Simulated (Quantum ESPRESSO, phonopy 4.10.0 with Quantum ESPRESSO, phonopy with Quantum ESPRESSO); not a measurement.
**C, 4 layers: zone-centre modes from displaced atoms**

Is this structure of C, 4 layers stable at the zone centre?

Program: Quantum ESPRESSO 7.5. Level of theory: DFT PBEsol+D3(BJ), plane waves, GBRV ultrasoft pseudopotentials (first level). Results are calculated unless marked as measured.

### 1. The structure

The cell holds 8 atoms: 8 C. Cell: a = 2.460 Å, b = 2.460 Å, c = 25.050 Å, α = 90.0°, β = 90.0°, γ = 120.0°. Vacuum lies along c.

### 2. The level's own cell, Quantum ESPRESSO PBEsol+D3(BJ)

A level has its own equilibrium cell, which is sought here; levels that aren't relaxed below take the first one's cell. Plane waves with GBRV ultrasoft potentials: the basis doesn't move with the atoms and converges with the cutoff.

Input file relax.py:

```python
import os
import numpy as np
from ase.io import read, write
from ase.calculators.espresso import Espresso, EspressoProfile
from ase.constraints import FixSymmetry
from ase.optimize import BFGS
from ase.filters import FrechetCellFilter

def calculator(label):
    return Espresso(profile=EspressoProfile(command='mpirun -n 4 pw.x -nk 4', pseudo_dir=os.path.abspath('pseudo')), directory=label,
                    pseudopotentials={'C': 'C.upf'}, kpts=(12, 12, 1),
                    input_data=dict(ecutwfc=61.0, ecutrho=366.0, occupations='smearing', smearing='fd', degauss=0.00735, conv_thr=1e-10,
                                    mixing_beta=0.7, electron_maxstep=200, tprnfor=True, tstress=True, disk_io='none', vdw_corr='dft-d3', dftd3_version=4))

atoms = read('POSCAR')
atoms.set_constraint(FixSymmetry(atoms, symprec=1e-3))
atoms.calc = calculator('relax')
opt = BFGS(FrechetCellFilter(atoms, mask=[1, 1, 0, 0, 0, 1]), trajectory='relax.traj')
if not opt.run(fmax=0.002, steps=80):
    raise RuntimeError('relaxation not converged')
print('cell', atoms.cell.cellpar().round(4), 'volume per atom', round(atoms.get_volume() / len(atoms), 4))
```

Input file POSCAR:

```
C 
 1.0000000000000000
     1.2300000000000000   -2.1304224933097191    0.0000000000000000
     1.2300000000000000    2.1304224933097191    0.0000000000000000
     0.0000000000000000    0.0000000000000000   25.0500000000000007
 C  
   8
Direct
 -0.0000000000000000  0.0000000000000000  0.2994011976047904
  0.3333333333333333  0.6666666666666666  0.2994011976047904
 -0.0000000000000000  0.0000000000000000  0.4331337325349301
  0.6666666666666667  0.3333333333333334  0.4331337325349301
 -0.0000000000000000  0.0000000000000000  0.5668662674650699
  0.3333333333333333  0.6666666666666666  0.5668662674650699
 -0.0000000000000000  0.0000000000000000  0.7005988023952097
  0.6666666666666667  0.3333333333333334  0.7005988023952097
```

Started as:

```bash
> python relax.py
```

Log:

```text
[banners, grids, parts of the stress and lines that vanish by symmetry left out]
[clock times left out]
Step          Energy          fmax
BFGS:    0    -1249.725452        0.030331
BFGS:    1    -1249.725482        0.026485
BFGS:    2    -1249.725532        0.015306
BFGS:    3    -1249.725540        0.013131
[...]
BFGS:   19    -1249.725854        0.007773
BFGS:   20    -1249.725862        0.001725
cell [  2.4589   2.4589  25.05    90.      90.     120.    ] volume per atom 16.396
```

The job ended after 6.8 min (4 MPI ranks of Arm Neoverse V1, shared host; 27 min of CPU time).

Step by step:

```
step  energy less that of the first step (eV)  largest force (eV/Å)  volume (Å³)
   1                                   0.0000                0.0154       131.28
   2                                   0.0000                0.0100       131.27
   3                                  -0.0001                0.0153       131.20
   4                                  -0.0001                0.0131       131.18
   5                                  -0.0001                0.0049       131.16
   6                                  -0.0001                0.0052       131.16
   7                                  -0.0001                0.0100       131.16
   8                                  -0.0001                0.0153       131.16
   9                                  -0.0001                0.0233       131.17
  10                                  -0.0002                0.0294       131.17
  11                                  -0.0003                0.0266       131.17
  12                                  -0.0003                0.0130       131.17
  13                                  -0.0003                0.0049       131.17
  14                                  -0.0003                0.0041       131.17
  15                                  -0.0003                0.0046       131.17
  16                                  -0.0003                0.0058       131.17
  17                                  -0.0003                0.0097       131.17
  18                                  -0.0003                0.0136       131.16
  19                                  -0.0004                0.0136       131.16
  20                                  -0.0004                0.0078       131.17
  21                                  -0.0004                0.0017       131.17
```

```
cell as run  before  after  change
      a (Å)   2.460  2.459  -0.0 %
      b (Å)   2.460  2.459  -0.0 %
```

The atoms that moved most (Å, along periodic axes as changes of fractional coordinates times the final cell, across vacuum about the mean position):

```
atom     dx     dy      dz  length
  C7  0.000  0.000  -0.040   0.040
  C1  0.000  0.000   0.040   0.040
  C8  0.000  0.000  -0.039   0.039
  C2  0.000  0.000   0.039   0.039
  C6  0.000  0.000  -0.013   0.013
  C4  0.000  0.000   0.013   0.013
  C3  0.000  0.000   0.013   0.013
  C5  0.000  0.000  -0.013   0.013
```

The relaxed structure:

```xyz
8
Lattice="1.2295 -2.1295 0.0000 1.2295 2.1295 0.0000 0.0000 0.0000 25.0500" Properties=species:S:1:pos:R:3
C     0.0000    0.0000    7.5402
C     1.2295    0.7098    7.5394
C     0.0000    0.0000   10.8630
C     1.2295   -0.7098   10.8632
C     0.0000    0.0000   14.1870
C     1.2295    0.7098   14.1868
C     0.0000    0.0000   17.5098
C     1.2295   -0.7098   17.5106
```

Worked out from the results:

* area per atom: 0.655 Å²

The cutoff is raised for this step, since the stress converges more slowly than the forces and a low one would shrink the cell.

### 3. Displaced cells, Quantum ESPRESSO PBEsol+D3(BJ) (own cell)

At the zone centre all cells move alike, so single atoms of the unit cell are moved, by 0.02 Å along the few directions that symmetry leaves unlike.

Input file forces.py:

```python
import os
import numpy as np
from ase.io import read, write
from ase.calculators.espresso import Espresso, EspressoProfile
from glob import glob

def calculator(label):
    return Espresso(profile=EspressoProfile(command='mpirun -n 4 pw.x -nk 4', pseudo_dir=os.path.abspath('pseudo')), directory=label,
                    pseudopotentials={'C': 'C.upf'}, kpts=(12, 12, 1),
                    input_data=dict(ecutwfc=45.0, ecutrho=270.0, occupations='smearing', smearing='fd', degauss=0.00735, conv_thr=1e-10,
                                    mixing_beta=0.7, electron_maxstep=200, tprnfor=True, tstress=False, disk_io='none', vdw_corr='dft-d3', dftd3_version=4))

forces = []
for name in sorted(glob('POSCAR-*')):
    atoms = read(name, format='vasp')
    atoms.calc = calculator(name.replace('POSCAR', 'disp'))
    forces.append(atoms.get_forces())
    print(name, 'energy', round(atoms.get_potential_energy(), 6), 'eV  largest force', round(float(abs(forces[-1]).max()), 5), 'eV/A', flush=True)
np.save('forces.npy', np.array(forces))
```

Input file POSCAR:

```
C 
 1.0000000000000000
     1.2294597886078773   -2.1294868197317358    0.0000000000000000
     1.2294597886078773    2.1294868197317358    0.0000000000000000
     0.0000000000000000    0.0000000000000000   25.0500000000000007
 C  
   8
Direct
 -0.0000000000000000  0.0000000000000000  0.3010072000000000
  0.3333333333333333  0.6666666666666666  0.3009749000000000
 -0.0000000000000000  0.0000000000000000  0.4336512000000001
  0.6666666666666666  0.3333333333333334  0.4336621000000000
 -0.0000000000000000  0.0000000000000000  0.5663488000000000
  0.3333333333333333  0.6666666666666666  0.5663378999999999
 -0.0000000000000000  0.0000000000000000  0.6989928000000000
  0.6666666666666666  0.3333333333333334  0.6990251000000001
```

Input file displace.py:

```python
import phonopy
from phonopy.interface.calculator import read_crystal_structure, write_supercells_with_displacements

cell, info = read_crystal_structure('POSCAR', interface_mode='vasp')
ph = phonopy.Phonopy(cell, supercell_matrix=[1, 1, 1], primitive_matrix='P')
ph.generate_displacements(distance=0.02, is_diagonal=False)
write_supercells_with_displacements('vasp', ph.supercell, ph.supercells_with_displacements)
ph.save('phonopy_disp.yaml')
print(len(ph.supercells_with_displacements), 'displaced supercells of', len(ph.supercell), 'atoms')
```

Started as:

```bash
> python displace.py
> python forces.py
```

Log:

```text
[banners, grids, parts of the stress and lines that vanish by symmetry left out]
POSCAR-001 energy -1249.70091 eV  largest force 0.94091 eV/A
POSCAR-002 energy -1249.708178 eV  largest force 0.34049 eV/A
[...]
POSCAR-011 energy -1249.708169 eV  largest force 0.34136 eV/A
POSCAR-012 energy -1249.708229 eV  largest force 0.33837 eV/A
```

The job ended after 3.5 min (4 MPI ranks).

The largest force components lie between 0.34 and 0.96 eV/Å. The forces are taken at 45 Ry, well under the cutoff of the relaxation, so they carry a larger basis error.

### 4. From forces to phonons, Quantum ESPRESSO PBEsol+D3(BJ) (own cell)

Forces over shifts give the constants, symmetry fills in the rest, and the drift of the forces is removed so that the acoustic modes vanish at Γ.

Input file phonons.py:

```python
import numpy as np
import phonopy

ph = phonopy.load('phonopy_disp.yaml', produce_fc=False, is_nac=False)
f = np.load('forces.npy')
ph.forces = f - f.mean(axis=1, keepdims=True)
ph.produce_force_constants()
ph.symmetrize_force_constants()
ph.run_qpoints([[0, 0, 0]])
print('THz', np.round(ph.qpoints.frequencies[0], 3))
ph.set_irreps([0, 0, 0], degeneracy_tolerance=0.05)
ph.show_irreps()
```

Started as:

```bash
> python phonons.py
```

Log:

```text
THz [ 0.     0.     0.     0.418  0.418  0.787  0.787  1.046  1.046  1.387
  2.57   3.304 26.065 26.145 26.244 26.249 46.683 46.683 46.684 46.684
 47.076 47.076 47.113 47.113]

-------------------------------
  Irreducible representations
-------------------------------
q-point: [0. 0. 0.]
Point group: -3m
Point group at q-point: -3m

Original rotation matrices:

     1         2         3         4         5         6
 --------  --------  --------  --------  --------  --------
  1  0  0  -1  0  0   0 -1  0   0  1  0  -1  1  0   1 -1  0
  0  1  0   0 -1  0   1 -1  0  -1  1  0  -1  0  0   1  0  0
  0  0  1   0  0 -1   0  0  1   0  0 -1   0  0  1   0  0 -1

     7         8         9        10        11        12
 --------  --------  --------  --------  --------  --------
  0  1  0   0 -1  0   1 -1  0  -1  1  0  -1  0  0   1  0  0
  1  0  0  -1  0  0   0 -1  0   0  1  0  -1  1  0   1 -1  0
  0  0 -1   0  0  1   0  0 -1   0  0  1   0  0 -1   0  0  1

Transformation matrix:

 1.000  0.000  0.000
 0.000  1.000  0.000
 0.000  0.000  1.000

Rotation matrices after transformation matrix:

     E         i        C3        S6        C3        S6
 --------  --------  --------  --------  --------  --------
  1  0  0  -1  0  0   0 -1  0   0  1  0  -1  1  0   1 -1  0
  0  1  0   0 -1  0   1 -1  0  -1  1  0  -1  0  0   1  0  0
  0  0  1   0  0 -1   0  0  1   0  0 -1   0  0  1   0  0 -1

    C2'       sgd       C2'       sgd       C2'       sgd
 --------  --------  --------  --------  --------  --------
  0  1  0   0 -1  0   1 -1  0  -1  1  0  -1  0  0   1  0  0
  1  0  0  -1  0  0   0 -1  0   0  1  0  -1  1  0   1 -1  0
  0  0 -1   0  0  1   0  0 -1   0  0  1   0  0 -1   0  0  1

Character table:

  1 (   0.000): Not found. Try adjusting tolerance value in IRREPS.
    ( 3,   0.0) ( 3, 180.0) ( 0,   0.0) ( 0,   0.0) ( 0,   0.0) ( 0,   0.0)
    ( 1, 180.0) ( 1,   0.0) ( 1, 180.0) ( 1,   0.0) ( 1, 180.0) ( 1,   0.0)

  4 (   0.418): Eg
    ( 2,   0.0) ( 2,   0.0) ( 1, 180.0) ( 1, 180.0) ( 1, 180.0) ( 1, 180.0)
    ( 0,   0.0) ( 0,   0.0) ( 0,   0.0) ( 0,   0.0) ( 0,   0.0) ( 0,   0.0)

  6 (   0.787): Eu
    ( 2,   0.0) ( 2, 180.0) ( 1, 180.0) ( 1,   0.0) ( 1, 180.0) ( 1,   0.0)
    ( 0,   0.0) ( 0,   0.0) ( 0,   0.0) ( 0,   0.0) ( 0,   0.0) ( 0,   0.0)

  8 (   1.046): Eg
    ( 2,   0.0) ( 2,   0.0) ( 1, 180.0) ( 1, 180.0) ( 1, 180.0) ( 1, 180.0)
    ( 0,   0.0) ( 0,   0.0) ( 0,   0.0) ( 0,   0.0) ( 0,   0.0) ( 0,   0.0)

 10 (   1.387): A1g
    ( 1,   0.0) ( 1,   0.0) ( 1,   0.0) ( 1,   0.0) ( 1,   0.0) ( 1,   0.0)
    ( 1,   0.0) ( 1,   0.0) ( 1,   0.0) ( 1,   0.0) ( 1,   0.0) ( 1,   0.0)

 11 (   2.570): A2u
    ( 1,   0.0) ( 1, 180.0) ( 1,   0.0) ( 1, 180.0) ( 1,   0.0) ( 1, 180.0)
    ( 1, 180.0) ( 1,   0.0) ( 1, 180.0) ( 1,   0.0) ( 1, 180.0) ( 1,   0.0)

 12 (   3.304): A1g
    ( 1,   0.0) ( 1,   0.0) ( 1,   0.0) ( 1,   0.0) ( 1,   0.0) ( 1,   0.0)
    ( 1,   0.0) ( 1,   0.0) ( 1,   0.0) ( 1,   0.0) ( 1,   0.0) ( 1,   0.0)

 13 (  26.065): A1g
    ( 1,   0.0) ( 1,   0.0) ( 1,   0.0) ( 1,   0.0) ( 1,   0.0) ( 1,   0.0)
    ( 1,   0.0) ( 1,   0.0) ( 1,   0.0) ( 1,   0.0) ( 1,   0.0) ( 1,   0.0)

 14 (  26.145): A2u
    ( 1,   0.0) ( 1, 180.0) ( 1,   0.0) ( 1, 180.0) ( 1,   0.0) ( 1, 180.0)
    ( 1, 180.0) ( 1,   0.0) ( 1, 180.0) ( 1,   0.0) ( 1, 180.0) ( 1,   0.0)

 15 (  26.244): Not found. Try adjusting tolerance value in IRREPS.
    ( 2,   0.0) ( 0,   0.0) ( 2,   0.0) ( 0,   0.0) ( 2,   0.0) ( 0,   0.0)
    ( 0,   0.0) ( 2,   0.0) ( 0,   0.0) ( 2,   0.0) ( 0,   0.0) ( 2,   0.0)

 17 (  46.683): Not found. Try adjusting tolerance value in IRREPS.
    ( 4,   0.0) ( 0,   0.0) ( 2, 180.0) ( 0,   0.0) ( 2, 180.0) ( 0,   0.0)
    ( 0,   0.0) ( 0,   0.0) ( 0,   0.0) ( 0,   0.0) ( 0,   0.0) ( 0,   0.0)

 21 (  47.076): Not found. Try adjusting tolerance value in IRREPS.
    ( 4,   0.0) ( 0,   0.0) ( 2, 180.0) ( 0,   0.0) ( 2, 180.0) ( 0,   0.0)
    ( 0,   0.0) ( 0,   0.0) ( 0,   0.0) ( 0,   0.0) ( 0,   0.0) ( 0,   0.0)
```

Worked out from the results:

| Quantity | Value |
| --- | --- |
| highest optical zone-centre mode (no LO-TO term) | 1572 cm⁻¹ |
| lowest optical zone-centre mode | 13.95 cm⁻¹ |

No LO-TO term; unit eigenvectors of the mass-weighted matrix. Modes at Γ:

```
mode  frequency (cm⁻¹)
   1               0.0
   2               0.0
   3               0.0
   4              13.9
   5              13.9
   6              26.2
   7              26.2
   8              34.9
   9              34.9
  10              46.2
  11              85.7
  12             110.2
  13             869.4
  14             872.1
  15             875.4
  16             875.6
  17            1557.2
  18            1557.2
  19            1557.2
  20            1557.2
  21            1570.3
  22            1570.3
  23            1571.5
  24            1571.5
```

Displacements in mode 5 (13.9 cm⁻¹), the largest set to 1:
```
C1   1.00 -0.47  0.00
C2   1.00 -0.47  0.00
C3   0.42 -0.20  0.00
C4   0.42 -0.20  0.00
C5  -0.42  0.20  0.00
C6  -0.42  0.20  0.00
C7  -1.00  0.47  0.00
C8  -1.00  0.47  0.00
```

Displacements in mode 24 (1571.5 cm⁻¹), the largest set to 1:
```
C1  -0.04  0.00  0.00
C2   0.04  0.00  0.00
C3  -1.00  0.00  0.00
C4   1.00  0.00  0.00
C5  -1.00  0.00  0.00
C6   1.00  0.00  0.00
C7  -0.04  0.00  0.00
C8   0.04  0.00  0.00
```

The lowest optical mode at Γ lies at 14 cm⁻¹. The 9 lowest optical modes, in which whole layers slide or breathe, lie at 14, 26, 35, 46, 86 and 110 cm⁻¹.

### 5. Relaxing the cell, Quantum ESPRESSO PBEsol+D2

A level has its own equilibrium cell, which is sought here; levels that aren't relaxed below take the first one's cell. Plane waves with GBRV ultrasoft potentials: the basis doesn't move with the atoms and converges with the cutoff.

The potential files stay those of the level before.

This step: DFT PBEsol+D2, plane waves, GBRV ultrasoft pseudopotentials (Quantum ESPRESSO 7.5).

relax.py, as its differences from that of step 2:

```diff
@@ -12,3 +12,3 @@
                     input_data=dict(ecutwfc=61.0, ecutrho=366.0, occupations='smearing', smearing='fd', degauss=0.00735, conv_thr=1e-10,
-                                    mixing_beta=0.7, electron_maxstep=200, tprnfor=True, tstress=True, disk_io='none', vdw_corr='dft-d3', dftd3_version=4))
+                                    mixing_beta=0.7, electron_maxstep=200, tprnfor=True, tstress=True, disk_io='none', vdw_corr='grimme-d2'))
```

POSCAR is that of step 3.

Started as:

```bash
> python relax.py
```

Log:

```text
[banners, grids, parts of the stress and lines that vanish by symmetry left out]
[clock times left out]
Step          Energy          fmax
BFGS:    0    -1249.872076        0.056049
BFGS:    1    -1249.872303        0.054841
BFGS:    2    -1249.875615        0.111993
BFGS:    3    -1249.876195        0.125398
[...]
BFGS:   16    -1249.926328        0.005862
BFGS:   17    -1249.926339        0.000972
cell [  2.456   2.456  25.05   90.     90.    120.   ] volume per atom 16.3567
```

Wall time 5.7 min (4 MPI ranks).

The steps of the relaxation:

```
step  energy less that of the first step (eV)  largest force (eV/Å)  volume (Å³)
   1                                   0.0000                0.0560       131.17
   2                                  -0.0002                0.0548       131.14
   3                                  -0.0035                0.0705       130.54
   4                                  -0.0041                0.0655       130.49
   5                                  -0.0128                0.1178       129.99
   6                                  -0.0208                0.1727       129.83
   7                                  -0.0299                0.1701       130.11
   8                                  -0.0363                0.1041       130.72
   9                                  -0.0375                0.0676       130.95
  10                                  -0.0378                0.0537       130.97
  11                                  -0.0384                0.0777       130.93
  12                                  -0.0392                0.0996       130.88
  13                                  -0.0416                0.1715       130.78
  14                                  -0.0458                0.2423       130.66
  15                                  -0.0499                0.2233       130.62
  16                                  -0.0533                0.0999       130.73
  17                                  -0.0543                0.0059       130.85
  18                                  -0.0543                0.0010       130.85
```

```
cell as run  before  after  change
      a (Å)   2.459  2.456  -0.1 %
      b (Å)   2.459  2.456  -0.1 %
```

The atoms that moved most (Å, along periodic axes as changes of fractional coordinates times the final cell, across vacuum about the mean position):

```
atom     dx     dy      dz  length
  C1  0.000  0.000   0.395   0.395
  C7  0.000  0.000  -0.395   0.395
  C2  0.000  0.000   0.395   0.395
  C8  0.000  0.000  -0.395   0.395
  C6  0.000  0.000  -0.132   0.132
  C4  0.000  0.000   0.132   0.132
  C5  0.000  0.000  -0.132   0.132
  C3  0.000  0.000   0.132   0.132
```

Final coordinates:

```
C
1.0
     1.22799   -2.12694    0.00000
     1.22799    2.12694    0.00000
     0.00000    0.00000   25.05000
C
8
Direct
  0.00000 0.00000 0.31678
  0.33333 0.66667 0.31674
  0.00000 0.00000 0.43891
  0.66667 0.33333 0.43892
  0.00000 0.00000 0.56109
  0.33333 0.66667 0.56108
  0.00000 0.00000 0.68322
  0.66667 0.33333 0.68326
```

Worked out from the results:

```yaml
area_per_atom: 0.653 Å²
```

The cutoff is raised for this step, since the stress converges more slowly than the forces and a low one would shrink the cell.

### 6. Forces on displaced atoms, Quantum ESPRESSO PBEsol+D2 (own cell)

forces.py, as its differences from that of step 3:

```diff
@@ -10,3 +10,3 @@
                     input_data=dict(ecutwfc=45.0, ecutrho=270.0, occupations='smearing', smearing='fd', degauss=0.00735, conv_thr=1e-10,
-                                    mixing_beta=0.7, electron_maxstep=200, tprnfor=True, tstress=False, disk_io='none', vdw_corr='dft-d3', dftd3_version=4))
+                                    mixing_beta=0.7, electron_maxstep=200, tprnfor=True, tstress=False, disk_io='none', vdw_corr='grimme-d2'))
```

Input file POSCAR:

```
C 
 1.0000000000000000
     1.2279879190872549   -2.1269374669399048    0.0000000000000000
     1.2279879190872554    2.1269374669399053    0.0000000000000000
     0.0000000000000000    0.0000000000000000   25.0500000000000007
 C  
   8
Direct
 -0.0000000000000000  0.0000000000000000  0.3167787000000000
  0.3333333333333332  0.6666666666666665  0.3167376000000000
 -0.0000000000000000  0.0000000000000000  0.4389080000000001
  0.6666666666666665  0.3333333333333333  0.4389227000000001
 -0.0000000000000000  0.0000000000000000  0.5610920000000000
  0.3333333333333332  0.6666666666666665  0.5610773000000000
 -0.0000000000000000  0.0000000000000000  0.6832213000000000
  0.6666666666666665  0.3333333333333333  0.6832624000000000
```

displace.py is that of step 3.

Started as:

```bash
> python displace.py
> python forces.py
```

Log:

```text
[banners, grids, parts of the stress and lines that vanish by symmetry left out]
POSCAR-001 energy -1249.901178 eV  largest force 0.96695 eV/A
POSCAR-002 energy -1249.908759 eV  largest force 0.34032 eV/A
[...]
POSCAR-011 energy -1249.908781 eV  largest force 0.33957 eV/A
POSCAR-012 energy -1249.908761 eV  largest force 0.34059 eV/A
```

Run time: 3.5 min. Hardware: 4 MPI ranks; 14 min of CPU time.

The largest force components lie between 0.34 and 0.98 eV/Å. The forces are taken at 45 Ry, well under the cutoff of the relaxation, so they carry a larger basis error.

(Part 1 of 2 ends here.)

[Host names and launcher messages were left out of these logs when they were recorded.]

[Logs are printed without paths, hosts, clocks, repeated set-up lines and the standing remarks that a program may print on its own settings, such as how far it seeks lower states.]

[Hosts, paths, dates, database ids (printed as entryN), source tags and the programs' standing remarks are cut or masked in the printed files.]
